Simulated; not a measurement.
Entries from a set of simulations; values are calculated unless marked as measured.

### Simulated STM of W(100)-(2x1)-Br, hollow site

The cell holds 11 atoms: 10 W and 1 Br. Its edges and angles: a = 6.320 Å, b = 3.160 Å, c = 25.130 Å, α = 90.0°, β = 90.0°, γ = 90.0°. Vacuum lies along c.

* method: plane-wave DFT, PBE-D3(BJ), built-in PAW; Tersoff-Hamann images (and 3 further levels or steps)
* program: unnamed code
* settings of one run: cutoff 420 eV, 10×20×1 k-mesh, Fermi-Dirac occupations, smearing width 0.05 eV, surface W(100)-(2x1)-Br, hollow site, biases (-0.05, -0.4, -1.2, 0.05, 0.4, 1.2) V, heights (3.5) Å, PAW set soft 2
* cost: 6 runs, 10 min in all on 4 threads of Arm Neoverse V2, shared host (the runs of this entry)
* notes: This run has no spin polarisation although its electron count is odd. The program’s warnings: xc potential rough in thin density. Windows of 0.1 eV or less hold few states of the mesh, so their images are sensitive to sampling. The in-plane cell was held at the value typed in, not relaxed. Spin-orbit coupling is left out, which matters for the bands of elements this heavy.
* work function: 4.13 eV
* filled states, sample bias -0.05 V, setpoint the mean density at 3.5 Å: corrugation 0.29 Å, highest over Br
* filled states, sample bias -0.4 V, setpoint the mean density at 3.5 Å: corrugation 0.50 Å, highest over Br
* filled states, sample bias -1.2 V, setpoint the mean density at 3.5 Å: corrugation 0.62 Å, highest over Br
* empty states, sample bias +0.05 V, setpoint the mean density at 3.5 Å: corrugation 0.29 Å, highest over Br
* empty states, sample bias +0.4 V, setpoint the mean density at 3.5 Å: corrugation 0.63 Å, highest over Br
* empty states, sample bias +1.2 V, setpoint the mean density at 3.5 Å: corrugation 0.90 Å, highest over Br

The bright spots lie over Br in the filled states and over Br in the empty states, with corrugations from 0.29 to 0.90 Å. Between 3 and 5 Å the density falls as exp(−2κz) with κ from 1.11 to 1.22 Å⁻¹, so the current drops by a factor of 9.1 to 11 per ångström.

[Hosts, paths, dates, database ids (printed as entryN), source tags and the programs' standing remarks are cut or masked in the printed files.]
